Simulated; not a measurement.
**The 1T-HfO2 monolayer between two gates**

Aim: charge, voltage and capacitance of the 1T-HfO2 monolayer in a field-effect set-up.

Method: plane-wave DFT, PBE-D3(BJ), built-in PAW.

## Step 1: The structure

The cell holds 3 atoms: 2 O and 1 Hf. Its edges and angles: a = 3.240 Å, b = 3.240 Å, c = 36.019 Å, α = 90.0°, β = 90.0°, γ = 120.0°. Vacuum lies along c.

## Step 2: Relaxing the slab

The starting cell is a guess, so the in-plane lattice and the atoms are relaxed first, with the slab cut off from its images along the normal.

Input file input.yaml:

```yaml
crystal:
  lattice:
    - [3.24, 0.0, 0.0]
    - [-1.62, 2.8059223083, 0.0]
    - [0.0, 0.0, 36.018590874]
  atoms:
    - { symbol: O, position: [0.6666666667, 0.3333333333, 0.4650376262] }
    - { symbol: Hf, position: [0.0, 0.0, 0.5] }
    - { symbol: O, position: [0.3333333333, 0.6666666667, 0.5349623738] }
  periodic: [true, true, false]
kpoints:
  mp_grid: { grid: [12, 12, 1] }
hamiltonian:
  xc: pbe
  dispersion: d3bj
scf:
  occupations: { method: fermi_dirac, width: 0.05 }
  convergence: { dr2_threshold: 1.0e-09 }
relax:
  f_tol: 0.004
  max_steps: 90
  cell: {}
output:
  write_potential: true
  write_density: true
  volumetric_format: npy
```

Launch:

```
dft run input.yaml --threads 4 --pin off --max-ram 6144MiB --backend cpu --events-out ev --progress --plain --runs-dir out
```

Numbers of over 12 decimals in the logs are rounded to 6 here.

Log:

```text
Warning: relax.cell: scf.convergence.dr2_threshold = 1e-9 eV is looser than the 1.91430159869e-10 eV advised for a relaxation that steers and ends on the stress (1e-10 eV for each atom of the cell: 3, times the square of relax.cell.stress_2d_tol = 0.05 N/m over 12.5 Å (the atoms' height at the walk's start and 5 Å past either face), 3.994e-2 GPa, over a crystal's default 0.05). What an SCF threshold leaves in a stress goes as its square root, and in the free energy as the threshold itself, and one threshold admits the most on a small cell: [figures from the program's tests cut] Set scf.convergence.dr2_threshold to 1.91430159869e-10 eV or tighter. [rest of the remark cut]
Engine: dft, x86_64-unknown-linux-gnu
Pseudopotentials: kind: paw
Pseudopotential: O, paw, valence charge 6, recommended cutoff 420 eV (normal), O.paw
Pseudopotential: Hf, paw, valence charge 26, recommended cutoff 420 eV (normal), Hf.paw
Functional definition: PBE
  parameter kappa = 0.804
  parameter beta = 0.066725
  exchange = pbe_x(kappa = kappa, mu = beta*pi^2/3)
  correlation = pbe_c(beta = beta)
Crystal: 3 atoms, lattice volume = 327.452 Å³
Basis set: ecut = 420 eV, 6517 PW (Γ), exchange–correlation on 48×48×486 points (8 copies of the dense FFT grid, shifted against one another)
Bands: 23, of which v1, the nominal top of the filled ones, is band 19 counted from 1 (18 counted from 0)
Symmetry: 12 space group operations
Space group: P-3m1 (ITA 164), of the structure as read, at distance tolerance 6.9e-5 Å
k-points: 19 of 144
Non-local potential: O, projectors of the file, l = 0: 2, l = 1: 2, l = 2: 1
Non-local potential: Hf, projectors of the file, l = 0: 3, l = 1: 2, l = 2: 2, l = 3: 3
PAW form: soft (Blöchl's): semilocal exchange-correlation on the pseudo side does not see the compensation charge
PAW one-centre angular grid: O, 110 points (default); XC on 64 Gauss nodes
PAW one-centre angular grid: Hf, 590 points (default); XC on 64 Gauss nodes
Initial density: superposition of atomic densities (neutral atoms: chi_scale 0, normalization atom), corrected by the library's trained network
Initial wavefunctions: pseudopotential atomic-orbital guess
Functional: x = pbe(κ = 0.804, μ = 0.219515), c = pbe(β = 0.066725)
SCF iter   1: F=—  HF=-16860.073004 eV  |F-HF|=—  |Δ(HF+E_count)|=         —  Δρ=1.77e-3  dr2=1.37e-2  ethr=1.77e-3  ⟨swp⟩=12.3  Hψ=3138  notcnv=0
preconditioner: auto → Resta (q_TF=auto, 1.905 Å⁻¹)  ε∞=1.5  [insulator: Δε(μ)=3.186 eV  Ē_g=17.059 eV  σ=0.050 eV  W_gap=1.00  n_scr=20 (ndim 8)  ℏωp=12.3 eV  f_vac=0.850  D(μ)=0.00/eV (n_scr^D=0)  ε∞_Penn≈1.5  vacuum switching on, ρ_ref=2.1e-2 e/Å³]
SCF iter   2: F=—  HF=-16860.073598 eV  |F-HF|=—  |Δ(HF+E_count)|=   5.94e-4  Δρ=1.75e-3  dr2=1.01e-2  ethr=3.62e-5  ⟨swp⟩=3.6  Hψ=1272  notcnv=0
SCF iter   3: F=—  HF=-16860.071740 eV  |F-HF|=—  |Δ(HF+E_count)|=   1.86e-3  Δρ=4.22e-4  dr2=4.99e-4  ethr=2.65e-5  ⟨swp⟩=2.9  Hψ=838  notcnv=0
SCF iter   4: F=—  HF=-16860.072312 eV  |F-HF|=—  |Δ(HF+E_count)|=   5.72e-4  Δρ=8.53e-5  dr2=1.73e-5  ethr=1.31e-6  ⟨swp⟩=3.6  Hψ=1078  notcnv=0
SCF iter   5: F=—  HF=-16860.072373 eV  |F-HF|=—  |Δ(HF+E_count)|=   6.16e-5  Δρ=1.43e-5  dr2=4.15e-7  ethr=4.54e-8  ⟨swp⟩=3.4  Hψ=887  notcnv=0
SCF iter   6: F=—  HF=-16860.072418 eV  |F-HF|=—  |Δ(HF+E_count)|=   4.49e-5  Δρ=3.61e-6  dr2=2.38e-8  ethr=1.09e-9  ⟨swp⟩=3.7  Hψ=1118  notcnv=0
SCF iter   7: F=—  HF=-16860.072418 eV  |F-HF|=—  |Δ(HF+E_count)|=   1.09e-7  Δρ=5.99e-7  dr2=8.00e-10  ethr=2.63e-12  ⟨swp⟩=12.2  Hψ=4803  notcnv=0
SCF iter   8: F=-16860.072418 eV  HF=-16860.072418 eV  |F-HF|=3.89e-10  |Δ(HF+E_count)|=   3.97e-9  Δρ=2.23e-7  dr2=1.24e-10  ethr=2.10e-12  ⟨swp⟩=11.2  Hψ=3405  notcnv=0
SCF 1 converged in 8 iterations: F = -16860.072418 eV  dr2 = 1.24e-10
  greatest PAW one-centre occupation: 0.999 electrons in one spin orbital (limit 2), on the Hf atom at site 1 (counted from 0), in its partial waves of l = 0
relax step   1: F+E_penalty+E_count = -16860.07241832 eV  Δ(F+E_penalty+E_count) = +0.000e0 eV  max|allowed force component| = 4.062e0 eV/Å  Δτ_max = 0.0000 Å  P = -7.568 N/m  Ω = 327.452 Å³  fix = [c, alpha, beta]  reactions: c -0.000 N/m  (8 SCF iters, accepted)
Crystal: 3 atoms, lattice volume = 326.380 Å³
Basis set: ecut = 420 eV, 6493 PW (Γ), exchange–correlation on 48×48×486 points (8 copies of the dense FFT grid, shifted against one another)
Initial density: handed on by an earlier stage of this run
Initial wavefunctions: those handed on with the density
iter 1 solved again at ethr=1.30e-3 eV; its pass at ethr=3.10e-3 eV (dr2=4.93e-1 eV) is discarded
SCF iter   1: F=—  HF=-16861.383443 eV  |F-HF|=—  |Δ(HF+E_count)|=         —  Δρ=1.17e-2  dr2=4.99e-1  ethr=1.30e-3  ⟨swp⟩=2.0  Hψ=3633  notcnv=0
preconditioner: auto → Resta (q_TF=auto, 1.906 Å⁻¹)  ε∞=1.5  [insulator: Δε(μ)=4.461 eV  Ē_g=17.694 eV  σ=0.050 eV  W_gap=1.00  n_scr=20 (ndim 8)  ℏωp=12.3 eV  f_vac=0.857  D(μ)=0.00/eV (n_scr^D=0)  ε∞_Penn≈1.5  vacuum switching on, ρ_ref=2.3e-2 e/Å³]
SCF iter   2: F=—  HF=-16861.196365 eV  |F-HF|=—  |Δ(HF+E_count)|=   1.87e-1  Δρ=3.33e-3  dr2=4.52e-2  ethr=1.30e-3  ⟨swp⟩=4.2  Hψ=1012  notcnv=0
SCF iter   3: F=—  HF=-16861.190571 eV  |F-HF|=—  |Δ(HF+E_count)|=   5.79e-3  Δρ=2.43e-3  dr2=1.72e-2  ethr=1.19e-4  ⟨swp⟩=3.9  Hψ=1084  notcnv=0
SCF iter   4: F=—  HF=-16861.186603 eV  |F-HF|=—  |Δ(HF+E_count)|=   3.97e-3  Δρ=7.78e-4  dr2=6.29e-4  ethr=4.54e-5  ⟨swp⟩=3.1  Hψ=936  notcnv=0
SCF iter   5: F=—  HF=-16861.186715 eV  |F-HF|=—  |Δ(HF+E_count)|=   1.12e-4  Δρ=2.10e-4  dr2=6.28e-5  ethr=1.65e-6  ⟨swp⟩=3.5  Hψ=1027  notcnv=0
SCF iter   6: F=—  HF=-16861.186749 eV  |F-HF|=—  |Δ(HF+E_count)|=   3.35e-5  Δρ=4.11e-5  dr2=3.12e-6  ethr=1.65e-7  ⟨swp⟩=3.5  Hψ=993  notcnv=0
SCF iter   7: F=—  HF=-16861.186793 eV  |F-HF|=—  |Δ(HF+E_count)|=   4.40e-5  Δρ=1.47e-5  dr2=3.96e-7  ethr=8.21e-9  ⟨swp⟩=3.3  Hψ=1081  notcnv=0
SCF iter   8: F=—  HF=-16861.186793 eV  |F-HF|=—  |Δ(HF+E_count)|=   3.02e-7  Δρ=2.64e-6  dr2=2.25e-8  ethr=1.04e-9  ⟨swp⟩=3.3  Hψ=1051  notcnv=0
SCF iter   9: F=—  HF=-16861.186793 eV  |F-HF|=—  |Δ(HF+E_count)|=  1.71e-10  Δρ=1.18e-6  dr2=2.70e-9  ethr=5.92e-11  ⟨swp⟩=3.5  Hψ=1045  notcnv=0
SCF iter  10: F=-16861.186793 eV  HF=-16861.186793 eV  |F-HF|=6.55e-11  |Δ(HF+E_count)|=  5.20e-10  Δρ=2.37e-7  dr2=1.20e-10  ethr=2.63e-12  ⟨swp⟩=12.1  Hψ=3721  notcnv=0
SCF 2 converged in 10 iterations: F = -16861.186793 eV  dr2 = 1.20e-10
relax step   2: F+E_penalty+E_count = -16861.18679258 eV  Δ(F+E_penalty+E_count) = -1.114e0 eV  max|allowed force component| = 1.443e0 eV/Å  Δτ_max = 0.1949 Å  P = -3.003 N/m  Ω = 326.380 Å³  energy of the carried Pulay correction = +5.681e-4 eV  fix = [c, alpha, beta]  reactions: c -0.000 N/m  (10 SCF iters, accepted)
Crystal: 3 atoms, lattice volume = 324.219 Å³
Basis set: ecut = 420 eV, 6457 PW (Γ), exchange–correlation on 48×48×486 points (8 copies of the dense FFT grid, shifted against one another)
iter 1 solved again at ethr=4.72e-4 eV; its pass at ethr=3.10e-3 eV (dr2=1.80e-1 eV) is discarded
SCF iter   1: F=—  HF=-16861.379898 eV  |F-HF|=—  |Δ(HF+E_count)|=         —  Δρ=6.42e-3  dr2=1.86e-1  ethr=4.72e-4  ⟨swp⟩=2.3  Hψ=3050  notcnv=0
preconditioner: auto → Resta (q_TF=auto, 1.909 Å⁻¹)  ε∞=1.5  [insulator: Δε(μ)=5.043 eV  Ē_g=17.880 eV  σ=0.050 eV  W_gap=1.00  n_scr=20 (ndim 8)  ℏωp=12.4 eV  f_vac=0.861  D(μ)=0.00/eV (n_scr^D=0)  ε∞_Penn≈1.5  vacuum switching on, ρ_ref=2.3e-2 e/Å³]
SCF iter   2: F=—  HF=-16861.307083 eV  |F-HF|=—  |Δ(HF+E_count)|=   7.28e-2  Δρ=1.63e-3  dr2=1.18e-2  ethr=4.72e-4  ⟨swp⟩=4.8  Hψ=1047  notcnv=0  defer=1
SCF iter   3: F=—  HF=-16861.304515 eV  |F-HF|=—  |Δ(HF+E_count)|=   2.57e-3  Δρ=1.04e-3  dr2=3.04e-3  ethr=3.10e-5  ⟨swp⟩=3.5  Hψ=1100  notcnv=0
SCF iter   4: F=—  HF=-16861.303811 eV  |F-HF|=—  |Δ(HF+E_count)|=   7.04e-4  Δρ=3.41e-4  dr2=1.25e-4  ethr=7.99e-6  ⟨swp⟩=2.5  Hψ=782  notcnv=0
SCF iter   5: F=—  HF=-16861.303831 eV  |F-HF|=—  |Δ(HF+E_count)|=   2.02e-5  Δρ=1.08e-4  dr2=1.55e-5  ethr=3.29e-7  ⟨swp⟩=3.8  Hψ=1100  notcnv=0
SCF iter   6: F=—  HF=-16861.303814 eV  |F-HF|=—  |Δ(HF+E_count)|=   1.73e-5  Δρ=1.75e-5  dr2=5.94e-7  ethr=4.07e-8  ⟨swp⟩=3.3  Hψ=1013  notcnv=0
SCF iter   7: F=—  HF=-16861.303854 eV  |F-HF|=—  |Δ(HF+E_count)|=   4.00e-5  Δρ=6.63e-6  dr2=1.19e-7  ethr=1.56e-9  ⟨swp⟩=3.6  Hψ=1159  notcnv=0
SCF iter   8: F=—  HF=-16861.303853 eV  |F-HF|=—  |Δ(HF+E_count)|=   7.96e-8  Δρ=2.17e-6  dr2=1.26e-8  ethr=3.13e-10  ⟨swp⟩=2.8  Hψ=928  notcnv=0
SCF iter   9: F=—  HF=-16861.303853 eV  |F-HF|=—  |Δ(HF+E_count)|=   4.22e-9  Δρ=6.77e-7  dr2=1.36e-9  ethr=3.33e-11  ⟨swp⟩=3.8  Hψ=1170  notcnv=0
SCF iter  10: F=-16861.303853 eV  HF=-16861.303853 eV  |F-HF|=8.00e-11  |Δ(HF+E_count)|=  4.69e-10  Δρ=9.91e-8  dr2=1.94e-11  ethr=2.63e-12  ⟨swp⟩=12.1  Hψ=3669  notcnv=0
SCF 3 converged in 10 iterations: F = -16861.303853 eV  dr2 = 1.94e-11
relax step   3: F+E_penalty+E_count = -16861.30385344 eV  Δ(F+E_penalty+E_count) = -1.171e-1 eV  max|allowed force component| = 4.070e-1 eV/Å  Δτ_max = 0.1053 Å  P = +2.333 N/m  Ω = 324.219 Å³  energy of the carried Pulay correction = +1.719e-3 eV  fix = [c, alpha, beta]  reactions: c +0.000 N/m  (10 SCF iters, accepted)
[...]
relax step   4: F+E_penalty+E_count = -16861.31487301 eV  Δ(F+E_penalty+E_count) = -1.102e-2 eV  max|allowed force component| = 3.351e-2 eV/Å  Δτ_max = 0.0159 Å  P = -0.135 N/m  Ω = 328.084 Å³  energy of the carried Pulay correction = -3.343e-4 eV  fix = [c, alpha, beta]  reactions: c -0.000 N/m  (8 SCF iters, accepted)
[...]
relax step   5: F+E_penalty+E_count = -16861.31502013 eV  Δ(F+E_penalty+E_count) = -1.471e-4 eV  max|allowed force component| = 1.266e-3 eV/Å  Δτ_max = 0.0015 Å  P = -0.004 N/m  Ω = 327.940 Å³  energy of the carried Pulay correction = -2.582e-4 eV  fix = [c, alpha, beta]  reactions: c -0.000 N/m  (6 SCF iters, accepted)
Initial wavefunctions: pseudopotential atomic-orbital guess (no wavefunctions were taken with the density)
iter 1 solved again at ethr=5.79e-8 eV; its pass at ethr=3.10e-3 eV (dr2=2.20e-5 eV) is discarded
SCF iter   1: F=—  HF=-16861.315111 eV  |F-HF|=—  |Δ(HF+E_count)|=         —  Δρ=9.67e-6  dr2=1.53e-8  ethr=5.79e-8  ⟨swp⟩=6.6  Hψ=5371  notcnv=0
preconditioner: auto → Resta (q_TF=auto, 1.905 Å⁻¹)  ε∞=1.5  [insulator: Δε(μ)=4.836 eV  Ē_g=17.688 eV  σ=0.050 eV  W_gap=1.00  n_scr=20 (ndim 8)  ℏωp=12.3 eV  f_vac=0.861  D(μ)=0.00/eV (n_scr^D=0)  ε∞_Penn≈1.5  vacuum switching on, ρ_ref=2.3e-2 e/Å³]
SCF iter   2: F=—  HF=-16861.315196 eV  |F-HF|=—  |Δ(HF+E_count)|=   8.48e-5  Δρ=4.95e-6  dr2=1.14e-8  ethr=4.02e-11  ⟨swp⟩=5.3  Hψ=1594  notcnv=0
SCF iter   3: F=—  HF=-16861.315221 eV  |F-HF|=—  |Δ(HF+E_count)|=   2.50e-5  Δρ=2.87e-6  dr2=1.74e-9  ethr=2.99e-11  ⟨swp⟩=3.2  Hψ=967  notcnv=0
SCF iter   4: F=-16861.315245 eV  HF=-16861.315237 eV  |F-HF|=7.17e-6  |Δ(HF+E_count)|=   1.65e-5  Δρ=1.17e-6  dr2=2.77e-10  ethr=2.63e-12  ⟨swp⟩=21.1  Hψ=4352  notcnv=0
SCF 6 converged in 4 iterations: F = -16861.315245 eV  dr2 = 2.77e-10
relax step   6: F+E_penalty+E_count = -16861.31524466 eV  Δ(F+E_penalty+E_count) = -2.245e-4 eV  max|allowed force component| = 1.219e-3 eV/Å  Δτ_max = 0.0000 Å  P = +0.011 N/m  Ω = 327.940 Å³  fix = [c, alpha, beta]  reactions: c +0.000 N/m  stress off target by 1.11e-2 N/m on what of the cell is left free  SCF on the basis re-selected at this cell (its energy is not comparable with the rows above)  (4 SCF iters)
basis re-selected at this cell: Δ(F+E_penalty+E_count) = -2.245e-4 eV, ΔP = +0.015 N/m vs the last step (what re-selecting the basis moved, of the pressure what is left beyond the Pulay correction that the steps carried, after the strain that the cell walked since its last selection, with what the two solves' SCF thresholds leave and, on support functions, any second-order correction that the steps lacked; it is no m [...]
WARN: The output density's exchange-correlation potential varies sharply where the density is thin. Do not read a vacuum level from v_tot or v_xc, or from such a field of the output density. On a cell that repeats whose density bears no net charge and no dipole along the vacuum's axis use v_es (v_loc + v_h of the components); under efield.dipole_correction with no amplitude use v_es + v_field, which holds any externa [...]
SCF converged after 4 iterations
Free energy (F): -16861.315245 eV
Harris-Foulkes:  -16861.315237 eV  (|F-HF|=7.17e-6)
Internal energy: -16861.315245 eV  (E = F + TS)
E sigma→0 (E₀):  -16861.315245 eV
Fermi energy:    -5.424930 eV
--- Per-component energies (eV) ---
  E_band       = -817.363599
  E_kinetic    = 770.138716
  E_local      = -123235.224388  (includes V_loc(G=0)·N_el)
  E_nonlocal   = -1147.055005
  E_hartree    = 60947.549882
  E_xc         = -447.072557
  E_vxc        = -453.720610  (∫ρ·V_xc dr)
  E_paw        = -7243.289683  (= ΣΔE_a)
  E_vpaw       = 1353.390876  (= ΣTr[D̂ρ^β])
  E_aug_tail   = 0.004923  (compensation charges beyond the density's cutoff)
  E_ewald      = 53493.953700
  E_disp       = -0.320833  (pairwise vdW)
  E_smearing   = -0.000000  (= −TS)
  E_closure    = -0.000000  (closes the sum)
  Σ components = -16861.315245   (vs F -16861.315245, Δ=0.00e0)
--- Forces (eV/Å), atoms counted from 1 ---
  atom   1  O      0.00000000    -0.00000000     0.00121891
  atom   2  Hf     0.00000000    -0.00000000     0.00000000
  atom   3  O     -0.00000000     0.00000000    -0.00121891
  max |Σ_I F_I| component: 9.25e-18 eV/Å
--- 2D stress c σ (N/m, compression-positive) ---
        0.011052       0.000000       0.000000
        0.000000       0.011052       0.000000
        0.000000       0.000000       0.000000
  P = ½ c Tr σ = 0.0111 N/m
--- Band table (eV; the first three rows and the last of 19) ---
  k-point 0: bands = [... 15 lower, -11.0955, -8.4557, -8.0732, -8.0732, -2.7112, -2.7112, -2.3371, -0.5456]
  k-point 1: bands = [... 15 lower, -11.0134, -8.4275, -8.2970, -8.1755, -2.7219, -2.5456, -2.1230, -0.4768]
  k-point 2: bands = [... 15 lower, -10.8054, -9.0366, -8.4181, -8.1074, -2.7842, -2.1235, -1.6911, -0.3267]
  k-point 18: bands = [... 15 lower, -10.7144, -8.9602, -8.9602, -8.5223, -2.7746, -1.4492, -1.4492, 2.1783]
--- Relaxed structure (5 steps of the walk, 5 accepted, 1 SCFs on fresh bases) ---
  F+E_penalty+E_count = -16861.31524466 eV   max|allowed force component| = 1.219e-3 eV/Å   (the final SCF, on the basis selected at the relaxed cell)
  cell:  # Å, volume = 327.9400 Å³
    - [3.242414, 0, 0]
    - [-1.621207, 2.808013, 0]
    - [0, 0, 36.018590874]
  atoms:
    - { symbol: O, position: [0.666667, 0.333333, 0.472975] }
    - { symbol: Hf, position: [0, 0, 0.5] }
    - { symbol: O, position: [0.333333, 0.666667, 0.527025] }
```

The job ended after 15 s (4 threads of Intel Xeon Platinum 8375C at 2.90GHz (Ice Lake), shared host; peak memory 0.75 GiB).

The steps of the relaxation:

| step | energy less that of the first step (eV) | largest force component (eV/Å) | volume (Å³) |
| --- | --- | --- | --- |
| 1 | 0.0000 | 4.0618 | 327.45 |
| 2 | -1.1144 | 1.4434 | 326.38 |
| 3 | -1.2314 | 0.4070 | 324.22 |
| 4 | -1.2425 | 0.0335 | 328.08 |
| 5 | -1.2426 | 0.0013 | 327.94 |
| 6* | -1.2428 | 0.0012 | 327.94 |

Relaxation steps marked * repeat the geometry before them on a plane-wave basis chosen anew for their cell, so energy and pressure can jump there.

The run keeps the 12 symmetry operations that it works with, so distortions that break them were not tested.

| cell as run | before | after | change |
| --- | --- | --- | --- |
| a (Å) | 3.240 | 3.242 | +0.1 % |
| b (Å) | 3.240 | 3.242 | +0.1 % |

The atoms that moved most (Å, along periodic axes as changes of fractional coordinates times the final cell, across vacuum about the mean position):

| atom | dx | dy | dz | length |
| --- | --- | --- | --- | --- |
| O1 | 0.000 | 0.000 | 0.286 | 0.286 |
| O3 | 0.000 | 0.000 | -0.286 | 0.286 |

Final coordinates:

```cif
data_structure
_symmetry_space_group_name_H-M 'P 1'
_symmetry_Int_Tables_number 1
_cell_length_a 3.2424
_cell_length_b 3.2424
_cell_length_c 36.0186
_cell_angle_alpha 90.000
_cell_angle_beta 90.000
_cell_angle_gamma 120.000
_cell_volume 327.94
loop_
_atom_site_label
_atom_site_type_symbol
_atom_site_fract_x
_atom_site_fract_y
_atom_site_fract_z
_atom_site_occupancy
O1 O 0.66667 0.33333 0.47297 1
Hf2 Hf 0.00000 0.00000 0.50000 1
O3 O 0.33333 0.66667 0.52703 1
```

This step gave:

```
gap on the k-mesh : 4.836 eV
```

The lattice constant a goes from 3.240 to 3.242 Å.

[end of part 1 of 4]

[Logs are printed without paths, hosts, clocks, repeated set-up lines and the standing remarks that a program may print on its own settings, such as how far it seeks lower states.]

[Hosts, paths, dates, database ids (printed as entryN), source tags and the programs' standing remarks are cut or masked in the printed files.]

[Maps of the electrostatic potential energy from the program leave out the sawtooth potential of an applied field or a dipole correction, so their vacuum need not be flat; planar profiles and work functions include it.]
